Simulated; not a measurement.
## Li(100) / 4.5 Å vacuum / Li(100): how long must the leads be?: cost of one run

unnamed code; plane-wave DFT, PBE, PAW files; density and current solved under bias between two reservoirs (Landauer), atoms on ideal sites. The cell holds 40 atoms.

input.yaml reads:

```yaml
crystal:
  lattice:
    - [3.51, 0.0, 0.0]
    - [0.0, 3.51, 0.0]
    - [0.0, 0.0, 85.19]
  atoms:
    - { symbol: Li, position: [0.0, 0.0, 0.0821692687] }
    - { symbol: Li, position: [0.5, 0.5, 0.1027702782] }
    - { symbol: Li, position: [0.0, 0.0, 0.1233712877] }
[... 31 atom lines left out ...]
    - { symbol: Li, position: [0.5, 0.5, 0.8148256838] }
    - { symbol: Li, position: [0.0, 0.0, 0.8354266933] }
    - { symbol: Li, position: [0.5, 0.5, 0.8560277028] }
    - { symbol: Li, position: [0.0, 0.0, 0.8766287123] }
    - { symbol: Li, position: [0.5, 0.5, 0.8972297218] }
    - { symbol: Li, position: [0.0, 0.0, 0.9178307313] }
kpoints:
  mp_grid: { grid: [6, 6, 1] }
hamiltonian:
  xc: pbe
scf:
  occupations: { method: fermi_dirac, width: 0.1 }
  max_iter: 80
output:
  current_voltage:
    leads: [[9, 11], [29, 31]]
    bias: [0.5]
    kmesh: [12, 12]
    de: 0.036
    electrode_ends: [19, 20]
  write_potential: true
  write_density: true
  volumetric_format: npy
```

The run is started by

```sh
dft run input.yaml --threads 8 --pin off --max-ram 14336MiB --backend cpu --events-out ev --progress --plain --runs-dir out
```

The cutoff in use is 420 eV. For reference, a run of the same kind (28 atoms, 10 k-points, 70 bands and 15,419 plane waves; 6 SCF cycles) took 37 s and 4.6 GiB on the same hardware.

**Question.** How long does this run take on 8 threads of AMD EPYC 9R45, shared host, and how much memory does it need?

A cutoff of 420 eV is a sphere of radius 10.5 Å⁻¹, so a cell of 1050 Å³ holds about V·G³/6π² = 20,512 plane waves. At two electrons a band, the 120 electrons need 60 bands, and 40 more are carried. Symmetry cuts the 6×6×1 mesh from 36 to 10 points. The run has 10 k-points, 100 bands and 20,473 plane waves. Taking the work of a cycle as k-points × spins × bands × plane waves, that is 1.9 times the reference, or 69 s at the reference's 6 cycles. The run needed 7 SCF cycles, which makes it about 81 s. One copy of the wavefunctions takes 0.31 GiB at 16 bytes a coefficient, against 0.16 GiB in the reference; grids, projectors and work arrays come on top. Measured: about 56 s, with a peak of 8.3 GiB. The run was quicker than this simple count says.

[Logs are printed without paths, hosts, clocks, repeated set-up lines and the standing remarks that a program may print on its own settings, such as how far it seeks lower states.]

[Hosts, paths, dates, database ids (printed as entryN), source tags and the programs' standing remarks are cut or masked in the printed files.]
